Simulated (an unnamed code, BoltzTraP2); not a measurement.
## RbZnCl3 (invented, perovskite type): deformation potentials from strained cells

Aim: how do the band edges of RbZnCl3 (invented, perovskite type) move and split under small strains? The cell was relaxed beforehand at this level; its volume lies 11.4 % under that of the starting entry.

Program: the unnamed code. Level of theory: DFT PBEsol, scalar-relativistic, plane waves, PAW. Results are calculated unless marked as measured.

### 1. Starting point

The structure is cubic, space group Pm-3m (No. 221). Conventional cell: a = 4.900 Å, b = 4.900 Å, c = 4.900 Å, α = 90.00°, β = 90.00°, γ = 90.00°. Rb has 12 Cl at 3.46 Å nearest. Nearest to Zn lie 6 Cl at 2.45 Å. Cl has 2 Zn at 2.45 Å and 4 Rb at 3.46 Å nearest. Farther neighbours and most contacts between anions are not listed.

### 2. Tighter thresholds

The runs that follow take small differences, which need a base closer to rest than an ordinary relaxation gives.

Input file input.yaml:

```yaml
crystal:
  lattice:
    - [4.8997854078, 0.0, 0.0]
    - [0.0, 4.8997854078, 0.0]
    - [0.0, 0.0, 4.8997854078]
  atoms:
    - { symbol: Rb, position: [0.0, 0.0, 0.0] }
    - { symbol: Zn, position: [0.5, 0.5, 0.5] }
    - { symbol: Cl, position: [0.5, 0.5, 0.0] }
    - { symbol: Cl, position: [0.5, 0.0, 0.5] }
    - { symbol: Cl, position: [0.0, 0.5, 0.5] }
kpoints:
  mp_grid: { grid: [6, 6, 6] }
hamiltonian:
  xc: pbesol
scf:
  occupations: { method: fixed }
output:
  forces: true
  stress: true
  eigenvalues: true
relax:
  adjacent_minimum: "off"
  f_tol: 0.001
  max_steps: 60
  cell: { stress_tol: 0.01 }
```

Command:

```sh
> dft run input.yaml --threads 4 --pin off --max-ram 9216MiB --backend cpu --events-out ev --progress --plain --runs-dir out
```

Numbers of over 12 decimals in the logs are rounded to 6 here.

Output:

```text
Engine: dft, x86_64-unknown-linux-gnu
Pseudopotentials: kind: paw
Pseudopotential: Rb, paw, valence charge 9, recommended cutoff 420 eV (normal), Rb.paw
Pseudopotential: Zn, paw, valence charge 12, recommended cutoff 420 eV (normal), Zn.paw
Pseudopotential: Cl, paw, valence charge 7, recommended cutoff 420 eV (normal), Cl.paw
Functional definition: PBEsol
  exchange = pbesol_x
[...]
cell:  # Å, volume = 117.5041 Å³
    - [4.897987, 0.0, 0]
    - [0.0, 4.897987, 0.0]
    - [0.0, 0.0, 4.897987]
  atoms:
    - { symbol: Rb, position: [0, 0, 0] }
    - { symbol: Zn, position: [0.500000, 0.500000, 0.500000] }
    - { symbol: Cl, position: [0.500000, 0.500000, 0] }
    - { symbol: Cl, position: [0.500000, 0, 0.500000] }
    - { symbol: Cl, position: [0, 0.500000, 0.500000] }
[key lines of the parts left out:]
SCF converged after 5 iterations
Free energy (F): -9687.511027 eV
Fermi energy:    3.514937 eV
P = ⅓ Tr σ = 0.0000 GPa (0.000 kbar)
```

It took 6.8 s on 4 threads of Intel Xeon Platinum 8259CL at 2.50GHz (Skylake/Cascade Lake), shared host; peak memory 0.52 GiB; 24 s of CPU time.

Little changed from the start: no atom moved by 0.005 Å and no cell edge by 0.1 %.

This step gave:

* free energy: -9687.5110 eV
* pressure: 4.41e-6 GPa
* energy per atom: -1937.5022 eV
* volume per atom: 23.50 Å³
* VBM k: -0.5, -0.5, -0.5
* CBM k: 0, 0, 0
* gap on the ground-state mesh: 1.488 eV
* direct gap on the ground-state mesh: 1.935 eV

### 3. Curvature at the band edges

The curvature is taken from levels at small steps around each extremum, in 13 directions and at two step lengths.

Input file input.yaml:

```yaml
crystal:
  lattice:
    - [4.8979871167, 0.0, 0.0]
    - [0.0, 4.8979871167, 0.0]
    - [0.0, 0.0, 4.8979871167]
  atoms:
    - { symbol: Rb, position: [0.0, 0.0, 0.0] }
    - { symbol: Zn, position: [0.5, 0.5, 0.5] }
    - { symbol: Cl, position: [0.5, 0.5, 0.0] }
    - { symbol: Cl, position: [0.5, 0.0, 0.5] }
    - { symbol: Cl, position: [0.0, 0.5, 0.5] }
kpoints:
  mp_grid: { grid: [6, 6, 6] }
hamiltonian:
  xc: pbesol
scf:
  occupations: { method: gaussian, width: 0.01 }
  n_extra_bands: 11
output:
  eigenvalues: true
  eigenstates:
    kpoints:
      - [0.0, 0.0, 0.0]
      - [0.006236311, 0.0, 0.0]
      - [0.0, 0.006236311, 0.0]
      - [0.0, 0.0, 0.006236311]
      - [0.004409738, 0.004409738, 0.0]
      - [0.004409738, -0.004409738, 0.0]
      - [0.004409738, 0.0, 0.004409738]
      - [0.004409738, 0.0, -0.004409738]
      [... 98 more points cut here ...]
checkpoint:
  read: start.run
  write: ck
  compress: false
  write_wavefunctions: false
  write_every: 100000
```

Output:

```text
Warning: checkpoint.read: basis.xc_grid differs: saved 2, current 1 (points along each axis for each point of the dense box; where the key is left out runs that use forces, runs that use the stress, dielectric runs by a finite field, finite-displacement phonons, runs of phonons.displacement_patterns under a GGA or a meta-GGA, phonons by method: dfpt, dielectric runs by the response, runs on support functions, runs on [...]
[...]
--- Band table (eV; the first three rows and the last of 20) ---
  k-point 0: bands = [... 17 lower, 2.6809, 3.0676, 3.0676, 3.0676, 5.0027, 9.2717, 10.1964, 10.1964, ... 7 higher]
  k-point 1: bands = [... 17 lower, 2.6332, 2.6785, 3.0041, 3.0041, 5.6709, 9.6764, 10.4602, 10.5410, ... 7 higher]
  k-point 2: bands = [... 17 lower, 2.5401, 2.5401, 2.8777, 2.8777, 7.0569, 10.6201, 11.1227, 11.3499, ... 7 higher]
  k-point 19: bands = [... 17 lower, 3.4744, 3.5149, 3.5149, 3.5149, 9.6811, 9.6811, 9.6811, 10.5900, ... 7 higher]
[key lines of the parts left out:]
SCF converged after 3 iterations
Free energy (F): -9687.511055 eV
Fermi energy:    4.258847 eV
```

It took 6.5 s on 4 threads; peak memory 0.55 GiB; 24 s of CPU time.

Numbers from this step:

```
free energy                     : -9687.5111 eV
gap                             : 1.488 eV
least direct gap at the extrema : 1.935 eV
```

Principal masses from central differences at 0.008 and 0.03 1/Å; none where several bands meet, where no mass tensor could be fitted or where the gap at the point is too small for a parabola. Band extrema:

```tsv
band	point	k1	k2	k3	valleys in the zone	degeneracy	E - E_VBM (eV)	direct gap there (eV)	m1 (m_e)	m2 (m_e)	m3 (m_e)	DOS mass of one valley (m_e)	conductivity mass (m_e)	non-parabolicity (1/eV)
conduction	Γ	0	0	0	1	1	1.488	1.935	0.221	0.221	0.221	0.221	0.221	-
valence	R	-0.5	-0.5	-0.5	1	3	0	6.166	-	-	-	-	-	-
```

The refined gap is 1.488 eV, within a few meV of the value on the ground-state mesh. The valence top is threefold here, which spin–orbit coupling would split.

### 4. Strained cell: uniform, +0.5 %

Uniform scaling of the cell gives the volume potentials and the stiffness against it.

The cell differs from the one that the last finished run ended in (a 4.898 → 4.922 Å, b 4.898 → 4.922 Å, c 4.898 → 4.922 Å).

Input file input.yaml:

```yaml
crystal:
  lattice:
    - [4.9224770523, 0.0, 0.0]
    - [0.0, 4.9224770523, 0.0]
    - [0.0, 0.0, 4.9224770523]
  atoms:
    - { symbol: Rb, position: [0.0, 0.0, 0.0] }
    - { symbol: Zn, position: [0.5, 0.5, 0.5] }
    - { symbol: Cl, position: [0.5, 0.5, 0.0] }
    - { symbol: Cl, position: [0.5, 0.0, 0.5] }
    - { symbol: Cl, position: [0.0, 0.5, 0.5] }
kpoints:
  mp_grid: { grid: [4, 4, 4] }
hamiltonian:
  xc: pbesol
scf:
  occupations: { method: gaussian, width: 0.01 }
  n_extra_bands: 9
output:
  forces: true
  stress: true
  eigenvalues: true
  eigenstates: { kpoints: [[0.0, 0.0, 0.0], [0.5, 0.5, 0.5]] }
  write_potential: true
  volumetric_format: npy
```

Output:

```text
[...]
Crystal: 5 atoms, lattice volume = 119.275 Å³
Basis set: ecut = 420 eV, 2325 PW (Γ), exchange–correlation on 72×72×72 points (8 copies of the dense FFT grid, shifted against one another)
Bands: 30, of which v1, the nominal top of the filled ones, is band 21 counted from 1 (20 counted from 0)
Symmetry: 48 space group operations
[...]
k-points: 10 of 64
[...]
k-point 0: bands = [... 17 lower, 2.5448, 2.9147, 2.9147, 2.9147, 4.7936, 9.0817, 10.0638, 10.0638, ... 5 higher]
  k-point 1: bands = [... 17 lower, 2.4510, 2.4510, 2.7926, 2.7926, 6.1086, 9.9148, 10.6170, 10.7720, ... 5 higher]
  k-point 2: bands = [... 17 lower, 2.3577, 2.3577, 2.6720, 2.6720, 7.7761, 10.9009, 11.4576, 11.6959, ... 5 higher]
  k-point 9: bands = [... 17 lower, 3.2907, 3.3571, 3.3571, 3.3571, 9.5010, 9.5010, 9.5010, 10.4245, ... 5 higher]
[key lines of the parts left out:]
SCF converged after 7 iterations
Free energy (F): -9687.506925 eV
Fermi energy:    4.075390 eV
P = ⅓ Tr σ = -0.6005 GPa (-6.005 kbar)
```

It took 1.6 s on 4 threads; peak memory 0.48 GiB.

A gap read on the k-mesh alone can miss the band edges.

From the run's Fermi level; bands 1 to 21 are filled. Levels at the listed points:

```tsv
k1	k2	k3	band 19 (eV)	band 20 (eV)	band 21 (eV)	band 22 (eV)	band 23 (eV)	band 24 (eV)
0	0	0	-1.161	-1.161	-1.161	0.7182	5.006	5.988
0.5	0.5	0.5	-0.7183	-0.7183	-0.7183	5.426	5.426	5.426
```

The pressure is -0.60 GPa.

### 5. Strained cell: uniform, -0.5 %

The opposite sign, so that central differences cancel the even orders.

The cell differs from the one that the last finished run ended in (a 4.922 → 4.873 Å, b 4.922 → 4.873 Å, c 4.922 → 4.873 Å).

input.yaml: that of step 4 with these lines changed.

```diff
@@ -2,5 +2,5 @@
   lattice:
-    - [4.9224770523, 0.0, 0.0]
-    - [0.0, 4.9224770523, 0.0]
-    - [0.0, 0.0, 4.9224770523]
+    - [4.8734971812, 0.0, 0.0]
+    - [0.0, 4.8734971812, 0.0]
+    - [0.0, 0.0, 4.8734971812]
   atoms:
```

Output:

```text
[...]
Crystal: 5 atoms, lattice volume = 115.750 Å³
Basis set: ecut = 420 eV, 2301 PW (Γ), exchange–correlation on 72×72×72 points (8 copies of the dense FFT grid, shifted against one another)
Bands: 30, of which v1, the nominal top of the filled ones, is band 21 counted from 1 (20 counted from 0)
Symmetry: 48 space group operations
[...]
k-points: 10 of 64
[...]
k-point 0: bands = [... 17 lower, 2.8206, 3.2247, 3.2247, 3.2247, 5.2143, 9.4674, 10.3319, 10.3319, ... 5 higher]
  k-point 1: bands = [... 17 lower, 2.7249, 2.7249, 3.0934, 3.0934, 6.5439, 10.3301, 10.9104, 11.0711, ... 5 higher]
  k-point 2: bands = [... 17 lower, 2.6368, 2.6368, 2.9589, 2.9589, 8.2762, 11.2588, 11.8357, 12.0368, ... 5 higher]
  k-point 9: bands = [... 17 lower, 3.6626, 3.6770, 3.6770, 3.6770, 9.8643, 9.8643, 9.8643, 10.7590, ... 5 higher]
[key lines of the parts left out:]
SCF converged after 7 iterations
Free energy (F): -9687.506823 eV
Fermi energy:    4.445718 eV
P = ⅓ Tr σ = 0.6456 GPa (6.456 kbar)
```

Elapsed: 1.6 s, on 4 threads; peak memory 0.47 GiB.

From the run's Fermi level; bands 1 to 21 are filled. Levels at the listed points:

```tsv
k1	k2	k3	band 19 (eV)	band 20 (eV)	band 21 (eV)	band 22 (eV)	band 23 (eV)	band 24 (eV)
0	0	0	-1.221	-1.221	-1.221	0.7686	5.022	5.886
0.5	0.5	0.5	-0.7687	-0.7687	-0.7687	5.418	5.418	5.418
```

The pressure is 0.65 GPa.

The run ends at a pressure of 0.65 GPa.

### 6. Strained cell: along z, +0.5 %

A stretch along z lowers the symmetry: it can split degenerate edges and shift valleys on the z axis against those on x and y.

The cell differs from the one that the last finished run ended in (a 4.873 → 4.898 Å, b 4.873 → 4.898 Å, c 4.873 → 4.922 Å).

input.yaml: that of step 5 with these lines changed.

```diff
@@ -2,5 +2,5 @@
   lattice:
-    - [4.8734971812, 0.0, 0.0]
-    - [0.0, 4.8734971812, 0.0]
-    - [0.0, 0.0, 4.8734971812]
+    - [4.8979871167, 0.0, 0.0]
+    - [0.0, 4.8979871167, 0.0]
+    - [0.0, 0.0, 4.9224770523]
   atoms:
```

Output:

```text
[...]
Crystal: 5 atoms, lattice volume = 118.092 Å³
Basis set: ecut = 420 eV, 2325 PW (Γ), exchange–correlation on 72×72×72 points (8 copies of the dense FFT grid, shifted against one another)
Bands: 30, of which v1, the nominal top of the filled ones, is band 21 counted from 1 (20 counted from 0)
Symmetry: 16 space group operations
[...]
k-points: 18 of 64
[...]
k-point 0: bands = [... 17 lower, 2.6385, 3.0150, 3.0150, 3.0197, 4.9324, 9.2080, 10.1430, 10.1615, ... 5 higher]
  k-point 1: bands = [... 17 lower, 2.5479, 2.5479, 2.8915, 2.8915, 6.2391, 10.0450, 10.7155, 10.8523, ... 5 higher]
  k-point 2: bands = [... 17 lower, 2.4609, 2.4609, 2.7674, 2.7674, 7.9008, 11.0056, 11.5754, 11.7778, ... 5 higher]
  k-point 17: bands = [... 17 lower, 3.4215, 3.4594, 3.4594, 3.4680, 9.5886, 9.6366, 9.6366, 10.5346, ... 5 higher]
[key lines of the parts left out:]
SCF converged after 7 iterations
Free energy (F): -9687.509687 eV
Fermi energy:    4.200216 eV
P = ⅓ Tr σ = -0.2046 GPa (-2.046 kbar)
```

It took 2.2 s on 4 threads; peak memory 0.51 GiB; 7.3 s of CPU time.

From the run's Fermi level; bands 1 to 21 are filled. Levels at the listed points:

```tsv
k1	k2	k3	band 19 (eV)	band 20 (eV)	band 21 (eV)	band 22 (eV)	band 23 (eV)	band 24 (eV)
0	0	0	-1.185	-1.185	-1.181	0.7322	5.008	5.943
0.5	0.5	0.5	-0.7409	-0.7409	-0.7322	5.388	5.436	5.436
```

At this level the gap is 1.46 eV on the k-mesh of the self-consistent run, which can miss the band edges.

### 7. Strained cell: along z, -0.5 %

The same strain reversed: the difference of the two runs gives the linear term.

The cell differs from the one that the last finished run ended in (c 4.922 → 4.873 Å).

input.yaml: that of step 6 with these lines changed.

```diff
@@ -4,3 +4,3 @@
     - [0.0, 4.8979871167, 0.0]
-    - [0.0, 0.0, 4.9224770523]
+    - [0.0, 0.0, 4.8734971812]
   atoms:
```

Output:

```text
[...]
Crystal: 5 atoms, lattice volume = 116.917 Å³
Basis set: ecut = 420 eV, 2301 PW (Γ), exchange–correlation on 72×72×72 points (8 copies of the dense FFT grid, shifted against one another)
Bands: 30, of which v1, the nominal top of the filled ones, is band 21 counted from 1 (20 counted from 0)
Symmetry: 16 space group operations
[...]
k-points: 18 of 64
[...]
k-point 0: bands = [... 17 lower, 2.7334, 3.1167, 3.1214, 3.1214, 5.0727, 9.3366, 10.2322, 10.2510, ... 5 higher]
  k-point 1: bands = [... 17 lower, 2.6256, 2.6256, 2.9916, 2.9916, 6.4109, 10.1952, 10.8100, 10.9889, ... 5 higher]
  k-point 2: bands = [... 17 lower, 2.5308, 2.5308, 2.8607, 2.8607, 8.1488, 11.1530, 11.7151, 11.9527, ... 5 higher]
  k-point 17: bands = [... 17 lower, 3.5458, 3.5630, 3.5718, 3.5718, 9.7254, 9.7254, 9.7742, 10.6461, ... 5 higher]
[key lines of the parts left out:]
SCF converged after 7 iterations
Free energy (F): -9687.509679 eV
Fermi energy:    4.322266 eV
P = ⅓ Tr σ = 0.2104 GPa (2.104 kbar)
```

Run time: 2.3 s. Hardware: 4 threads; peak memory 0.5 GiB.

From the run's Fermi level; bands 1 to 21 are filled. Levels at the listed points:

```tsv
k1	k2	k3	band 19 (eV)	band 20 (eV)	band 21 (eV)	band 22 (eV)	band 23 (eV)	band 24 (eV)
0	0	0	-1.206	-1.201	-1.201	0.7504	5.014	5.91
0.5	0.5	0.5	-0.7592	-0.7505	-0.7505	5.403	5.403	5.452
```

The run ends at a pressure of 0.21 GPa.

(Part 1 of 2 ends here.)

[Launcher and loader lines and one remark on files are left out of these logs.]

[Logs are printed without paths, hosts, clocks, repeated set-up lines and the standing remarks that a program may print on its own settings, such as how far it seeks lower states.]

[Hosts, paths, dates, database ids (printed as entryN), source tags and the programs' standing remarks are cut or masked in the printed files.]
